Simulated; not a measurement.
# 1T-SnS2 bilayer (AB) in a perpendicular field, part 2 of 2

Aim: how the 1T-SnS2 bilayer (AB) screens a field along its normal, and what the field does to its bands. A positive field points along +c.

Plane-wave DFT, PBE-D3(BJ), built-in PAW (set soft_1); PAW set soft_1 (the session's first sound run).

So far, gap along the path (eV): step 3 (atoms held, field 0) 1.34; step 5 (field -0.05 V/Å) 1.33; step 6 (field 0.1 V/Å) 1.31; step 7 (field 0.2 V/Å) 1.24; step 8 (field 0.3 V/Å) 1.15.

## (10) Field on, atoms free, field 0.1 V/Å

This step: plane-wave DFT, PBE-D3(BJ), built-in PAW (set soft_1); PAW set soft_1.

Now the atoms may follow the field. A weak field makes forces of meV/Å to tens of meV/Å, so the force tolerance is set well below the usual one.

input.yaml

```yaml
crystal:
  lattice:
    - [3.6661733955, 0.0, 0.0]
    - [-1.8330866978, 3.1749992952, 0.0]
    - [0.0, 0.0, 26.9058902912]
  atoms:
    - { symbol: S, position: [0.6666666667, 0.3333333333, 0.3344992454] }
    - { symbol: Sn, position: [0.0, 0.0, 0.3895901051] }
    - { symbol: S, position: [0.3333333333, 0.6666666667, 0.4445784475] }
    - { symbol: S, position: [0.0, 0.0, 0.5554215525] }
    - { symbol: Sn, position: [0.3333333333, 0.6666666667, 0.6104098949] }
    - { symbol: S, position: [0.6666666667, 0.3333333333, 0.6655007546] }
kpoints:
  mp_grid: { grid: [12, 12, 1] }
hamiltonian:
  xc: pbe
  dispersion: d3bj
  pseudopotentials: { kind: paw, paw: { folder: soft_1 } }
scf:
  occupations: { method: fermi_dirac, width: 0.05 }
  convergence: { dr2_threshold: 1.0e-10 }
efield:
  axis: 3
  dipole_correction: true
  ramp_position: 0.9535
  ramp_width: 0.0929
  amplitude: 0.1
relax:
  f_tol: 0.001
  max_steps: 60
output:
  write_potential: true
  write_density: true
  volumetric_format: npy
```

The run is started by

```bash
> dft run input.yaml --threads 4 --pin off --max-ram 6144MiB --backend cpu --events-out ev --progress --plain --runs-dir out
```

The job ended after 15 s (4 threads of Arm Neoverse V1, shared host; peak memory 0.59 GiB; 56 s of CPU time).

Hardly anything moved in the relaxation; the energy changed by under 0.2 meV an atom.

This step gave:

```yaml
dipole_along_the_normal: 0.06306 e·Å
```

The relaxation took 3 steps and lowered the energy by 6.0e-5 eV; the largest force on the free atoms ends at 3.4e-4 eV/Å.

The dipole is 0.0631 e·Å, and the gap on the mesh 1.316 eV.

## (11) Relaxing in the field, field -0.1 V/Å

The opposite sign, again from the field-free geometry; the difference of the two cancels what relaxes without a field.

Changes to input.yaml since step 10:

```diff
@@ -26,3 +26,3 @@
   ramp_width: 0.0929
-  amplitude: 0.1
+  amplitude: -0.1
 relax:
```

Wall time 14 s (4 threads); peak memory 0.58 GiB; 56 s of CPU time.

Hardly anything moved in the relaxation; the energy changed by under 0.2 meV an atom.

Numbers from this step:

| Item | Value |
| --- | --- |
| dipole along the normal | -0.06306 e·Å |

The relaxation took 3 steps and lowered the energy by 6.0e-5 eV; the largest force on the free atoms ends at 3.4e-4 eV/Å.

The dipole is -0.0631 e·Å, and the gap on the mesh 1.316 eV.

## (12) Response, atoms relaxed

This step: plane-wave DFT, PBE-D3(BJ), built-in PAW (set soft_1); response to a field along the normal, atoms relaxed; PAW set soft_1.

The same analysis on the two relaxed runs holds the ionic part too; their mesh is coarser, so small differences from the held value can come from that.

Numbers from this step:

```yaml
equivalent_conductor_thickness_p_eps_0ae: 9.803 Å
distance_between_the_outer_atoms: 8.905 Å
```

Table of dipole of the cell by applied field:

```
applied field (V/Å)  dipole of the cell (e·Å)
            -0.1000                   -0.0631
             0.1000                    0.0631
```

Local field over the applied field, running mean. From the potentials at -0.1 and 0.1 V/Å; running mean over 2.5 Å. The local field over applied field by z:

```
z (Å)  local field over applied field
  4.5                           0.999
  5.0                           0.997
  5.5                           0.992
  6.0                           0.975
  6.5                           0.927
  7.0                           0.812
  7.5                           0.687
  8.0                           0.562
  8.5                           0.426
  9.0                           0.183
  9.5                           0.109
 10.0                         -0.0529
 10.5                         -0.0672
 11.0                         -0.0514
 11.5                           0.101
 12.0                           0.160
 12.5                           0.343
 13.0                           0.353
 13.5                           0.360
 14.0                           0.359
 14.5                           0.314
 15.0                           0.140
 15.5                          0.0844
 16.0                         -0.0775
 16.5                         -0.0674
 17.0                         -0.0200
 17.5                           0.123
 18.0                           0.215
 18.5                           0.467
 19.0                           0.584
 19.5                           0.709
 20.0                           0.840
 20.5                           0.940
 21.0                           0.979
 21.5                           0.993
 22.0                           0.998
 22.5                           0.999
```

The induced electron density oscillates, so the rows of the table below give means over windows of 2.69 Å about each position, cut where the curve ends. Its maxima inside the range that stand out by 2 % of the span (Å: e/Å³ per V/Å): 8.2: 0.00557, 10.9: 0.0210, 14.2: 0.00412, 16.9: 0.0210. Its minima: 10.0: -0.0210, 12.7: -0.00412, 16.0: -0.0210, 18.7: -0.00557.

Electrons, planar mean, per unit field. The induced electron density by z; means over each step:

```
z (Å)  induced electron density (e/Å³ per V/Å)
 5.38                                   9.2e-5
 8.07                                  0.00223
10.76                                  -6.3e-5
13.45                                  -1.4e-6
16.14                                   5.9e-5
18.83                                 -0.00222
21.52                                  -9.3e-5
```

The induced dipole is that of a conductor 9.80 Å thick.

## (13) With spin-orbit coupling, k-mesh 12×12×1

This step: plane-wave DFT, PBE, fully relativistic PAW with spin-orbit coupling; PAW set soft_1.

Heavy atoms split their bands by spin-orbit coupling, so this run uses fully relativistic files and two-component states.

input.yaml, the sections that differ from step 11:

```yaml
kpoints:
  mp_grid: { grid: [12, 12, 1] }
  band_path:
    path: [[0, 0, 0], [0.5, 0, 0], [0.33333333, 0.33333333, 0], [0, 0, 0]]
    npoints: 16
hamiltonian:
  xc: pbe
  pseudopotentials: { kind: paw_fr, paw: { folder: soft_1 } }
magnetization:
  noncollinear: true
  spin_orbit: true
scf:
  occupations: { method: fermi_dirac, width: 0.05 }
  convergence: { dr2_threshold: 1.0e-09 }
efield:
  axis: 3
  dipole_correction: true
  ramp_position: 0.97
  ramp_width: 0.06
  amplitude: 0
# crystal, output: as in step 11
# relax: removed
```

Elapsed: 94 s, on 4 threads; peak memory 1.9 GiB.

Numbers from this step:

```
dipole along the normal            : 2.33e-6 e·Å
gap along the path                 : 1.345 eV
smallest direct gap along the path : 1.564 eV
ionisation energy, upper face      : 6.739 eV
electron affinity, upper face      : 5.394 eV
gap, the smaller of path and mesh  : 1.345 eV
```

Electronic bands along the path, in eV, zero at the Fermi level of the run, which the smearing sets inside the gap:

```
  point  band 49  band 50  band 51  band 52  band 53  band 54  band 55  band 56
      Γ    -0.85    -0.85    -0.81    -0.81     1.48     1.48     2.10     2.10
halfway    -0.90    -0.90    -0.77    -0.77     1.75     1.75     1.90     1.90
      M    -1.00    -1.00    -0.94    -0.94     0.62     0.62     1.02     1.02
halfway    -1.28    -1.28    -1.02    -1.02     1.41     1.41     1.76     1.76
      K    -1.45    -1.44    -1.30    -1.30     1.94     1.94     1.94     1.94
halfway    -1.32    -1.32    -0.77    -0.77     2.03     2.03     2.22     2.22
      Γ    -0.85    -0.85    -0.81    -0.81     1.48     1.48     2.10     2.10
```

The gap is 1.35 eV, with the valence edge 6.74 eV and the conduction edge 5.39 eV under the upper vacuum level.

## (14) With spin-orbit coupling, k-mesh 12×12×1, field 0.1 V/Å

The same in a field along the normal.

Changes to input.yaml since step 13:

```diff
@@ -14,5 +14,3 @@
   mp_grid: { grid: [12, 12, 1] }
-  band_path:
-    path: [[0, 0, 0], [0.5, 0, 0], [0.33333333, 0.33333333, 0], [0, 0, 0]]
-    npoints: 16
+  band_path: { path: [[0, 0, 0], [0.12, 0, 0]], npoints: 24 }
 hamiltonian:
@@ -29,5 +27,5 @@
   dipole_correction: true
-  ramp_position: 0.97
-  ramp_width: 0.06
-  amplitude: 0
+  ramp_position: 0.9535
+  ramp_width: 0.0929
+  amplitude: 0.1
 output:
```

Run time: 68 s. Hardware: 4 threads; peak memory 1.9 GiB.

This step gave:

* dipole along the normal: 0.06187 e·Å
* gap along the path: 2.173 eV
* smallest direct gap along the path: 2.247 eV
* gap, the smaller of path and mesh: 1.314 eV

The dipole is 0.0619 e·Å, and the gap 1.314 eV.

## (15) Varying the input

This step: plane-wave DFT, PBE-D3(BJ), built-in PAW (set soft_1).

A run with a changed input: it repeats the earlier run at 0.05 V/Å with scf.occupations.method from fermi_dirac to cold and scf.occupations.width from 0.05 to 0.1.

input.yaml, the sections that differ from step 14:

```yaml
kpoints:
  mp_grid: { grid: [18, 18, 1] }
  band_path:
    path: [[0, 0, 0], [0.5, 0, 0], [0.33333333, 0.33333333, 0], [0, 0, 0]]
    npoints: 16
hamiltonian:
  xc: pbe
  dispersion: d3bj
  pseudopotentials: { kind: paw, paw: { folder: soft_1 } }
scf:
  occupations: { method: cold, width: 0.1 }
  convergence: { dr2_threshold: 1.0e-10 }
efield:
  axis: 3
  dipole_correction: true
  ramp_position: 0.97
  ramp_width: 0.06
  amplitude: 0.05
# crystal, output: as in step 14
# magnetization: removed
```

Elapsed: 19 s, on 4 threads; peak memory 0.75 GiB; 76 s of CPU time.

Numbers from this step:

```
gap on the k-mesh                  : 1.335 eV
dipole along the normal            : 0.03094 e·Å
gap along the path                 : 1.333 eV
smallest direct gap along the path : 1.564 eV
gap, the smaller of path and mesh  : 1.333 eV
```

Electronic bands along the path, in eV, zero at the Fermi level of the run, which the smearing sets inside the gap:

```
  point  band 23  band 24  band 25  band 26  band 27  band 28  band 29  band 30
      Γ    -0.92    -0.92    -0.84    -0.84     1.45     2.07     3.01     3.12
halfway    -1.66    -0.99    -0.93    -0.79     1.72     1.88     4.02     4.36
      M    -1.59    -1.14    -1.01    -0.97     0.59     0.99     3.88     4.06
halfway    -1.64    -1.59    -1.30    -1.04     1.38     1.74     4.81     5.00
      K    -1.56    -1.50    -1.45    -1.32     1.89     1.94     4.89     5.29
halfway    -1.72    -1.46    -1.35    -0.79     2.00     2.20     4.70     4.87
      Γ    -0.92    -0.92    -0.84    -0.84     1.45     2.07     3.01     3.12
```

```
                               quantity  this run  earlier run  difference
          dipole along the normal (e·Å)   0.03094      0.03094     -5.1e-7
                gap along the path (eV)     1.333        1.333           0
smallest direct gap along the path (eV)     1.564        1.564     -1.0e-6
```

Nothing in the table moves by 0.01 in its unit (for the dipole 0.5 % and 5e-5 e·Å).

## (16) Varying the input: basis.ecutrho_ratio = 6

Another changed input: it repeats the earlier run at 0.05 V/Å with basis.ecutrho_ratio to 6.

Changes to input.yaml since step 15:

```diff
@@ -22,3 +22,3 @@
 scf:
-  occupations: { method: cold, width: 0.1 }
+  occupations: { method: fermi_dirac, width: 0.05 }
   convergence: { dr2_threshold: 1.0e-10 }
@@ -34 +34,3 @@
   volumetric_format: npy
+basis:
+  ecutrho_ratio: 6
```

It took 20 s on 4 threads; peak memory 0.83 GiB.

The electronic bands at the labelled points (eV, zero at the Fermi level of the run, which the smearing sets inside the gap):

```
  point  band 23  band 24  band 25  band 26  band 27  band 28  band 29  band 30
      Γ    -0.90    -0.90    -0.82    -0.82     1.47     2.09     3.03     3.14
halfway    -1.64    -0.97    -0.91    -0.77     1.74     1.90     4.04     4.38
      M    -1.57    -1.12    -0.99    -0.95     0.61     1.01     3.90     4.08
halfway    -1.62    -1.57    -1.28    -1.02     1.40     1.76     4.83     5.02
      K    -1.54    -1.48    -1.43    -1.30     1.91     1.96     4.91     5.31
halfway    -1.70    -1.44    -1.33    -0.77     2.02     2.22     4.72     4.89
      Γ    -0.90    -0.90    -0.82    -0.82     1.47     2.09     3.03     3.14
```

```
                               quantity  this run  earlier run  difference
          dipole along the normal (e·Å)   0.03094      0.03094     -1.0e-7
                gap along the path (eV)     1.333        1.333     -3.0e-6
smallest direct gap along the path (eV)     1.564        1.564     -3.0e-6
```

Nothing in the table moves by 0.01 in its unit (for the dipole 0.5 % and 5e-5 e·Å).

## (17) Outcome

| Quantity | Value |
| --- | --- |
| gap without field | 1.34 eV |
| ionisation energy, upper face | 6.74 eV |
| electron affinity, upper face | 5.40 eV |
| equivalent conductor thickness, atoms held | 9.62 Å |
| equivalent conductor thickness, atoms relaxed | 9.80 Å |

What this shows: The induced dipole equals that of a perfect conductor 9.62 Å thick, while the outer atoms lie 8.91 Å apart; an out-of-plane ε follows only once a thickness t is chosen, by 1 − 1/ε = 9.62 Å / t. The gap goes from 1.34 eV to 1.15 eV at 0.3 V/Å. Letting the atoms follow the field adds 0.19 Å to the equivalent conductor thickness: the ionic part of the response. Semilocal functionals give gaps that are too small, and excitons are not included. The field series itself is without spin-orbit coupling.

[Logs are printed without paths, hosts, clocks, repeated set-up lines and the standing remarks that a program may print on its own settings, such as how far it seeks lower states.]

[Hosts, paths, dates, database ids (printed as entryN), source tags and the programs' standing remarks are cut or masked in the printed files.]

[Maps of the electrostatic potential energy from the program leave out the sawtooth potential of an applied field or a dipole correction, so their vacuum need not be flat; planar profiles and work functions include it.]
